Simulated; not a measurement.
## A low-energy model for ZrS2 (1T sheet): bands, U and J

Wanted: the parameters of a Hubbard-Kanamori model for ZrS2 (1T sheet).

Calculated with an electronic-structure code; non-magnetic PBEsol, then constrained RPA, plane waves, PAW.

### Step 1. Starting point

The cell holds 3 atoms: 1 Zr and 2 S. Its edges and angles: a = 3.635 Å, b = 3.635 Å, c = 29.617 Å, α = 90.0°, β = 90.0°, γ = 120.0°. Vacuum lies along c.

The structure was relaxed with PBEsol. The structure was generated from a model, not taken from a measurement. The runs that relaxed it are not among those shown. The program's search for lower electronic states was switched off, so nothing shows that the state found is the lowest. The default PAW set here is soft_2. Its files were made with PBE. The Coulomb interaction is cut off across the vacuum.

### Step 2. PBEsol bands and orbital weights

This step: DFT, PBEsol, plane waves, PAW.

The input, input.yaml:

```yaml
crystal:
  lattice:
    - [0.0, 2.57010551, 2.57010551]
    - [2.57010551, -2.57010551, 0.0]
    - [17.09949059, 17.09949059, -17.09949059]
  atoms:
    - { symbol: Zr, position: [0.0, 0.0, 0.3192165679] }
    - { symbol: S, position: [0.3333333333, 0.6666666667, 0.3680819828] }
    - { symbol: S, position: [0.6666666667, 0.3333333333, 0.270351153] }
  periodic: [true, true, false]
kpoints:
  mp_grid: { grid: [6, 6, 1] }
  band_path:
    path:
      - [0.0, 0.0, 0.0]
      - [0.5, 0.0, 0.0]
      - [0.33333333, 0.33333333, 0.0]
      - [0.0, 0.0, 0.0]
    npoints: 10
hamiltonian:
  xc: pbesol
scf:
  occupations: { method: gaussian, width: 0.08 }
  n_extra_bands: 19
  max_iter: 150
  lower_state_search: "off"
output:
  eigenvalues: true
  forces: true
  stress: true
  fatbands: true
  write_density: true
  write_potential: true
  elf: true
  volumetric_format: npy
```

Run with:

```
> dft run input.yaml --threads 4 --pin off --max-ram 14745MiB --backend cpu --events-out ev --progress --plain --runs-dir out
```

Numbers of over 12 decimals in the logs are rounded to 6 here.

Log:

```text
scf.n_extra_bands = 19 over 12 filled bands (N_el = 24.0): the run solves 31 bands
Engine: dft, aarch64-unknown-linux-gnu
Pseudopotentials: kind: paw
Pseudopotential: Zr, paw, valence charge 12, recommended cutoff 420 eV (normal), Zr.paw
Pseudopotential: S, paw, valence charge 6, recommended cutoff 420 eV (normal), S.paw
Functional definition: PBEsol
  exchange = pbesol_x
  correlation = pbesol_c
Crystal: 3 atoms, lattice volume = 338.849 Å³
Basis set: ecut = 420 eV, 6531 PW (Γ), exchange–correlation on 50×50×400 points (8 copies of the dense FFT grid, shifted against one another)
Bands: 31, of which v1, the nominal top of the filled ones, is band 12 counted from 1 (11 counted from 0)
Symmetry: 12 space group operations
Space group: P-3m1 (ITA 164), of the structure as read, at distance tolerance 7.0e-5 Å
k-points: 7 of 36
Non-local potential: Zr, projectors of the file, l = 0: 3, l = 1: 2, l = 2: 2, l = 3: 2
Non-local potential: S, projectors of the file, l = 0: 2, l = 1: 2, l = 2: 2
PAW form: soft (Blöchl's): semilocal exchange-correlation on the pseudo side does not see the compensation charge
PAW frozen core: Zr, regenerated for the run's functional, and the local potential with it (the file was generated under x = pbe(κ = 0.804, μ = 0.219515), c = pbe(β = 0.066725))
PAW frozen core: S, regenerated for the run's functional, and the local potential with it (the file was generated under x = pbe(κ = 0.804, μ = 0.219515), c = pbe(β = 0.066725))
PAW one-centre angular grid: Zr, 590 points (default); XC on 64 Gauss nodes
PAW one-centre angular grid: S, 110 points (default); XC on 64 Gauss nodes
Initial density: superposition of atomic densities (neutral atoms: chi_scale 0, normalization atom), corrected by the library's trained network
Initial wavefunctions: pseudopotential atomic-orbital guess
Functional: x = pbesol(κ = 0.804, μ = 0.123457), c = pbesol(β = 0.046)
SCF iter   1: F=—  HF=-5903.108367 eV  |F-HF|=—  |Δ(HF+E_count)|=         —  Δρ=2.26e-3  dr2=3.22e-2  ethr=1.77e-3  ⟨swp⟩=10.4  Hψ=1716  notcnv=0  defer=53
preconditioner: auto → none  [insulator: Δε(μ)=0.957 eV  Ē_g=12.589 eV  σ=0.080 eV  W_gap=1.00  n_scr=16 (ndim 8)  ℏωp=8.1 eV  f_vac=0.772  D(μ)=0.00/eV (n_scr^D=0)  ε∞_Penn≈1.4]
SCF iter   2: F=—  HF=-5903.107671 eV  |F-HF|=—  |Δ(HF+E_count)|=   6.96e-4  Δρ=1.68e-3  dr2=3.01e-2  ethr=1.34e-4  ⟨swp⟩=3.6  Hψ=417  notcnv=0  defer=90
SCF iter   3: F=—  HF=-5903.101917 eV  |F-HF|=—  |Δ(HF+E_count)|=   5.75e-3  Δρ=5.62e-4  dr2=1.58e-3  ethr=1.26e-4  ⟨swp⟩=2.0  Hψ=193  notcnv=0  defer=90
SCF iter   4: F=—  HF=-5903.102104 eV  |F-HF|=—  |Δ(HF+E_count)|=   1.87e-4  Δρ=2.29e-4  dr2=1.04e-4  ethr=6.59e-6  ⟨swp⟩=3.1  Hψ=234  notcnv=0  defer=90
SCF iter   5: F=—  HF=-5903.102351 eV  |F-HF|=—  |Δ(HF+E_count)|=   2.47e-4  Δρ=6.82e-5  dr2=7.56e-6  ethr=4.33e-7  ⟨swp⟩=3.4  Hψ=262  notcnv=0  defer=90
SCF iter   6: F=—  HF=-5903.102385 eV  |F-HF|=—  |Δ(HF+E_count)|=   3.46e-5  Δρ=7.49e-6  dr2=1.94e-7  ethr=3.15e-8  ⟨swp⟩=3.6  Hψ=352  notcnv=0  defer=92
SCF iter   7: F=-5903.102386 eV  HF=-5903.102386 eV  |F-HF|=8.63e-9  |Δ(HF+E_count)|=   1.68e-7  Δρ=2.09e-6  dr2=9.37e-9  ethr=4.17e-10  ⟨swp⟩=31.7  Hψ=2860  notcnv=0
SCF 1 converged in 7 iterations: F = -5903.102386 eV  dr2 = 9.37e-9
  greatest PAW one-centre occupation: 0.996 electrons in one spin orbital (limit 2), on the Zr atom at site 0 (counted from 0), in its partial waves of l = 0
NSCF: frozen V_eff on 31 k-points
SCF converged after 7 iterations
Free energy (F): -5903.102386 eV
Harris-Foulkes:  -5903.102386 eV  (|F-HF|=8.63e-9)
Internal energy: -5903.102386 eV  (E = F + TS)
E sigma→0 (E₀):  -5903.102386 eV
Fermi energy:    -5.862431 eV
--- Per-component energies (eV) ---
  E_band       = -484.575485
  E_kinetic    = 546.847843
  E_local      = -28624.185278  (includes V_loc(G=0)·N_el)
  E_nonlocal   = 136.611967
  E_hartree    = 13956.300625
  E_xc         = -353.430484
  E_vxc        = -365.890059  (∫ρ·V_xc dr)
  E_paw        = -4067.724833  (= ΣΔE_a)
  E_vpaw       = -90.562041  (= ΣTr[D̂ρ^β])
  E_aug_tail   = 0.000025  (compensation charges beyond the density's cutoff)
  E_ewald      = 12502.188130
  E_core_change = 0.289619  (= ΣΔE_core)
  E_smearing   = -0.000000  (= −TS)
  E_closure    = 0.000000  (closes the sum)
  Σ components = -5903.102386   (vs F -5903.102386, Δ=0.00e0)
--- Forces (eV/Å), atoms counted from 1 ---
  atom   1  Zr     0.00000000     0.00000000     0.00000000
  atom   2  S     -0.00771468    -0.00771468     0.00771468
  atom   3  S      0.00771468     0.00771468    -0.00771468
  max |Σ_I F_I| component: 1.39e-17 eV/Å
--- 2D stress c σ (N/m, compression-positive) ---
        0.034646      -0.017323       0.017323
       -0.017323       0.034646       0.017323
        0.017323       0.017323       0.034646
  P = ½ c Tr σ = 0.0520 N/m
--- Band table (eV; the first three rows and the last of 7) ---
  k-point 0: bands = [... 8 lower, -9.0773, -7.2954, -6.3790, -6.3790, -4.7660, -4.7660, -3.8280, -1.0833 (-1.0833°), ... 15 higher]
  k-point 1: bands = [... 8 lower, -8.9210, -7.8417, -6.9833, -6.8493, -4.7609, -3.9919, -3.4478, -1.8773, ... 15 higher]
  k-point 2: bands = [... 8 lower, -8.8544, -8.7966, -7.3685, -7.2164, -5.1623, -3.2211, -2.9044, -1.1293, ... 15 higher]
  k-point 6: bands = [... 8 lower, -9.5838, -8.2624, -8.2624, -8.0032, -4.0078, -3.2161, -3.2161, -0.9910, ... 15 higher]
  ° read free of the cell's end (the report's vacuum.weakly_bound_levels)
  °? not known for the slab's own: over its row's bound_up_to_ev there, or no deeper under its free states than its continued_xc_part_ev in size
```

Elapsed: 5.9 s, on 4 threads of Arm Neoverse V2, shared host; peak memory 0.62 GiB.

This step gave:

```
filled bands         : 12
gap                  : 1.036 eV
valence top at       : Γ
conduction bottom at : M
least direct gap     : 1.613 eV
```

The gap is indirect, with the least direct gap 0.58 eV higher.

Electronic bands along the path, in eV, zero at the Fermi level:

```tsv
point	band 9	band 10	band 11	band 12	band 13	band 14	band 15	band 16
Γ	-3.21	-1.43	-0.52	-0.52	1.10	1.10	2.03	4.78
halfway	-2.96	-2.88	-1.41	-1.01	0.90	2.33	2.71	4.09
M	-3.00	-2.87	-1.73	-1.47	0.52	2.91	3.24	5.18
halfway	-2.82	-2.70	-2.36	-1.80	1.25	2.83	2.91	4.60
K	-3.72	-2.40	-2.40	-2.14	1.85	2.65	2.65	4.87
halfway	-3.29	-2.53	-2.11	-1.04	1.52	1.81	3.04	4.08
Γ	-3.21	-1.43	-0.52	-0.52	1.10	1.10	2.03	4.78
```

Of the projections kept (Zr 4d, S 3p), the largest for each band there; the rest of the weight can lie on other orbitals:

```tsv
point	band 9	band 10	band 11	band 12	band 13	band 14	band 15	band 16
Γ	S 3p 0.52	S 3p 0.98	S 3p 0.98	S 3p 0.98	Zr 4d 0.96	Zr 4d 0.96	Zr 4d 0.63	Zr 4d 0.49
M	S 3p 0.59	S 3p 0.62	S 3p 0.97	S 3p 0.97	Zr 4d 0.72	Zr 4d 0.99	Zr 4d 0.84	Zr 4d 0.55
K	S 3p 0.75	S 3p 0.73	S 3p 0.73	S 3p 0.97	Zr 4d 0.90	Zr 4d 0.71	Zr 4d 0.71	Zr 4d 0.49
Γ	S 3p 0.52	S 3p 0.98	S 3p 0.98	S 3p 0.98	Zr 4d 0.96	Zr 4d 0.96	Zr 4d 0.63	Zr 4d 0.49
```

Electrostatic potential energy in the ca plane at fractional y = 0.000, with atoms of Zr within 0.2 Å of it. With pseudopotentials it is smooth inside the atoms' cores, unlike the true potential.

Values in eV, 5 rows by 16 columns, each cell a mean:
```
  0   0   0   0   0   0  -1  -8 -36 -31  -5  -1   0   0   0   0
  0   0   0   0   0   0  -1  -5 -12 -10  -4  -1   0   0   0   0
  0   0   0   0   0   0  -2  -6  -5  -5  -6  -1   0   0   0   0
  0   0   0   0   0   0  -1  -5 -18 -15  -4  -1   0   0   0   0
  0   0   0   0   0   0  -1  -9 -39 -34  -5  -1   0   0   0   0
```
Columns run along c (16.0 Å, from fractional 0.02 to 0.56 of the cell; values clipped at the 3rd and 97th percentile), rows up along a (3.6 Å). Atoms in or near the plane, at fractional coordinates: Zr at (0.32, 0.00).

Valence density in the ca plane at fractional y = 0.000, with atoms of Zr within 0.2 Å of it. It is the smooth field of the valence electrons, not physical close to the nuclei.

Values in e/Å³, 5 rows by 16 columns, each cell a mean:
```
0.0 0.0 0.0 0.0 0.0 0.0 0.0 0.2 2.3 1.8 0.1 0.0 0.0 0.0 0.0 0.0
0.0 0.0 0.0 0.0 0.0 0.0 0.1 0.3 0.3 0.3 0.2 0.0 0.0 0.0 0.0 0.0
0.0 0.0 0.0 0.0 0.0 0.0 0.1 0.4 0.2 0.3 0.3 0.1 0.0 0.0 0.0 0.0
0.0 0.0 0.0 0.0 0.0 0.0 0.1 0.2 0.6 0.5 0.2 0.0 0.0 0.0 0.0 0.0
0.0 0.0 0.0 0.0 0.0 0.0 0.0 0.2 2.8 2.2 0.1 0.0 0.0 0.0 0.0 0.0
```
Columns run along c (16.0 Å, from fractional 0.02 to 0.56 of the cell), rows up along a (3.6 Å). Atoms in or near the plane, at fractional coordinates: Zr at (0.32, 0.00).

### Step 3. Constrained RPA: Zr t2g, bands c1 to c3, 6×6×1 mesh, medium accuracy

Constrained RPA screens the interaction with every transition except those inside the target bands, which a later many-body model would treat itself.

This step: constrained RPA on PBEsol, plane waves, PAW.

input.yaml, the sections that differ from step 2:

```yaml
kpoints:
  mp_grid: { grid: [6, 6, 1] }
output:
  crpa:
    kmesh: [6, 6, 1]
    target_bands: [c1, c3]
    projections: [{ species: Zr, l: d, shell: 4, orbitals: [dxz, dyz, dxy] }]
  local_orbitals:
    kmesh: [12, 12, 1]
    orbitals: [{ species: Zr, l: d, shell: 4, orbitals: [dxz, dyz, dxy] }]
    window: { bands: [c1, c3] }
    seedname: lo
# crystal, hamiltonian, scf: as in step 2
```

Log:

```text
[...]
Crystal: 3 atoms, lattice volume = 338.849 Å³
Basis set: ecut = 420 eV, 6531 PW (Γ)
Bands: 31, of which v1, the nominal top of the filled ones, is band 12 counted from 1 (11 counted from 0)
Symmetry: 12 space group operations
[...]
k-points: 7 of 36
[...]
SCF iter   1: F=—  HF=-5903.108378 eV  |F-HF|=—  |Δ(HF+E_count)|=         —  Δρ=2.26e-3  dr2=3.22e-2  ethr=1.77e-3  ⟨swp⟩=10.6  Hψ=1707  notcnv=0  defer=60
[...]
SCF iter   7: F=-5903.102453 eV  HF=-5903.102453 eV  |F-HF|=6.01e-9  |Δ(HF+E_count)|=   9.83e-8  Δρ=2.29e-6  dr2=1.20e-8  ethr=4.17e-10  ⟨swp⟩=21.0  Hψ=2118  notcnv=0
SCF 1 converged in 7 iterations: F = -5903.102453 eV  dr2 = 1.20e-8
[...]
NSCF: frozen V_eff on 22 k-points
[...]
cRPA screening: q 1/36
cRPA screening: q 2/36
cRPA screening: q 8/36 (q-point 3)
cRPA screening: q 14/36 (q-point 4)
cRPA screening: q 17/36 (q-point 8)
cRPA screening: q 23/36 (q-point 9)
cRPA screening: q 35/36 (q-point 15)
SCF converged after 7 iterations
Free energy (F): -5903.102453 eV
[...]
Internal energy: -5903.102453 eV  (E = F + TS)
E sigma→0 (E₀):  -5903.102453 eV
Fermi energy:    -5.862384 eV
[...]
--- Band table (eV; the first three rows and the last of 7) ---
  k-point 0: bands = [... 8 lower, -9.0773, -7.2954, -6.3790, -6.3790, -4.7659, -4.7659, -3.8279, -1.0832 (-1.0832°), ... 15 higher]
  k-point 1: bands = [... 8 lower, -8.9209, -7.8417, -6.9832, -6.8493, -4.7608, -3.9918, -3.4477, -1.8771, ... 15 higher]
  k-point 2: bands = [... 8 lower, -8.8544, -8.7966, -7.3684, -7.2163, -5.1623, -3.2211, -2.9044, -1.1292, ... 15 higher]
  k-point 6: bands = [... 8 lower, -9.5837, -8.2624, -8.2624, -8.0032, -4.0077, -3.2160, -3.2160, -0.9910, ... 15 higher]
  ° read free of the cell's end (the report's vacuum.weakly_bound_levels)
[...]
--- cRPA (band scheme, projected local orbitals): target bands 13..15 (1-based), 3 Wannier function(s), 6×6×1 mesh, 30 bands' worth read of 35 solved, ecut_chi 136.0 eV, v(q+G=0) probe_charge, pair densities all_electron ---
  χ-basis size per q: N_G = 1194..1250
  window electrons = 0.0000, filled by tetrahedron_uncorrected; constrained ε̄⁻¹(q = 0, 0) head = 0.496373; min gauge Gram eig = 0.5944
  Kanamori averages over each shell's own Wannier functions (sites counted from 0, functions from 1):
    Site 0, 4D, 3 of 5 d orbitals (Wannier functions 1, 2, 3; wannier90's mr 2, 3, 5):
      screened: U = 2.3332 eV, U' = 1.8685 eV, J = 0.2205 eV
      screened, to within: U = 4.8e-3 eV, U' = 4.8e-3 eV, J = 3.7e-4 eV
      bare: V = 9.1194 eV, V' = 8.4145 eV, J = 0.3129 eV
  Hermiticity witness max|P − P†| over intra, direct and exchange elements: 7.99e-15 eV (screened), 2.23e-17 eV (bare)
  Reality witness max|Im| over intra, direct and exchange elements: 4.37e-17 eV (screened), 5.17e-17 eV (bare)
```

It took 79 s on 4 threads; peak memory 1.7 GiB.

This step gave:

```
U                                                 : 2.333 eV
U prime (inter-orbital)                           : 1.868 eV
J                                                 : 0.2205 eV
bare V                                            : 9.119 eV
bare J                                            : 0.3129 eV
stated bound on U                                 : 0.004733 eV
U over bare V                                     : 0.2558
electrons in the window                           : 0
head of the constrained inverse dielectric matrix : 0.4964
least eigenvalue of the projection's overlap      : 0.5944
target functions                                  : 3
bands in the sums                                 : 30
r.m.s. miss of the model bands                    : 0.001399 eV
width of the target bands                         : 2.722 eV
weight of the projected orbitals in the window    : 0.7835
```

On the Zr t2g shell, screening brings the on-site interaction from 9.1 eV down to U = 2.33 eV.

Kanamori averages over each shell's functions. Crpa shells, by row:

```tsv
site	element	shell	orbitals	U (eV)	U' (eV)	J (eV)	bare V (eV)	bare V' (eV)	bare J (eV)	bound on U (eV)
1	Zr	4D	3	2.333	1.868	0.2205	9.119	8.415	0.3129	0.004733
```

Density-density elements U_iijj, eV. U matrix, by row:

```tsv
orbital	Zr1 dxz	Zr1 dyz	Zr1 dxy
Zr1 dxz	2.333	1.868	1.868
Zr1 dyz	1.868	2.333	1.868
Zr1 dxy	1.868	1.868	2.333
```

Exchange elements U_ijji, eV. J matrix, by row:

```tsv
orbital	Zr1 dxz	Zr1 dyz	Zr1 dxy
Zr1 dxz	-	0.22	0.22
Zr1 dyz	0.22	-	0.22
Zr1 dxy	0.22	0.22	-
```

Projected local orbitals of the target window. The electronic bands at the labelled points (eV, zero at the Fermi level; # counts the bands kept):

```tsv
point	#1	#2	#3
Γ	1.10	1.10	2.03
halfway	0.90	2.33	2.71
M	0.52	2.91	3.24
halfway	1.25	2.83	2.91
K	1.85	2.65	2.65
halfway	1.52	1.81	3.04
Γ	1.10	1.10	2.03
```

The same for Kohn-Sham, solved directly:

```tsv
point	#1	#2	#3
Γ	1.10	1.10	2.03
M	0.52	2.91	3.24
K	1.85	2.65	2.65
Γ	1.10	1.10	2.03
```

The first set of electronic bands as a text plot (rows in eV, shown from 0.5 to 2.0 only):

```
    2.0 |*                                                      *
    1.9 |                                         **
    1.9 |                                **
    1.8 |                               *  **       **
    1.8 |     **                      **     **
    1.7 |                                      ***    ***
    1.6 |                            *
    1.6 |                                         **     **
    1.5 |                                           *******
    1.4 |   **                      *
    1.4 |                                                  **
    1.3 |                                                  **
    1.2 |                          *                         ***
    1.2 | ****                                               ***
    1.1 |***  **                                                *
    1.1 |       **                *
    1.0 |
    0.9 |
    0.9 |         **            **
    0.8 |
    0.7 |           **
    0.7 |             **       *
    0.6 |               **
    0.6 |                 *****
         Γ                   M           K                      Γ
```

Onsite levels, by row:

```tsv
orbital	level less Fermi level (eV)
Zr1 dxz	2.131
Zr1 dyz	2.131
Zr1 dxy	2.131
```

Largest distinct elements between sites. Hoppings, by row:

```tsv
from	to	cell	distance (Å)	t (eV)
Zr1 dxz	Zr1 dxz	-1 -1 0	3.635	-0.5038
Zr1 dxy	Zr1 dxy	1 0 0	3.635	0.1233
Zr1 dxy	Zr1 dxz	1 0 0	3.635	-0.1118
Zr1 dxz	Zr1 dxz	2 2 0	7.269	-0.0549
Zr1 dyz	Zr1 dxz	2 1 0	6.295	-0.0338
Zr1 dxz	Zr1 dxy	1 1 0	3.635	-0.0265
Zr1 dxy	Zr1 dxy	0 3 0	10.9	-0.0206
Zr1 dxy	Zr1 dxz	-1 2 0	9.616	-0.0149
Zr1 dyz	Zr1 dxy	2 2 0	7.269	0.0119
Zr1 dyz	Zr1 dyz	2 1 0	6.295	-0.0115
Zr1 dxz	Zr1 dxy	2 2 0	7.269	-0.0088
Zr1 dxy	Zr1 dxy	0 -4 0	14.54	-0.0088
```

(Part 1 of 2 ends here.)

[Paths, hosts, dates, memory and timing lines, banners, echoed tables and standing remarks are left out of the program output.]

[Logs are printed without paths, hosts, clocks, repeated set-up lines and the standing remarks that a program may print on its own settings, such as how far it seeks lower states.]

[Runs of the session that timed out or met a known fault of the program may be left out.]

[Hosts, paths, dates, database ids (printed as entryN), source tags and the programs' standing remarks are cut or masked in the printed files.]
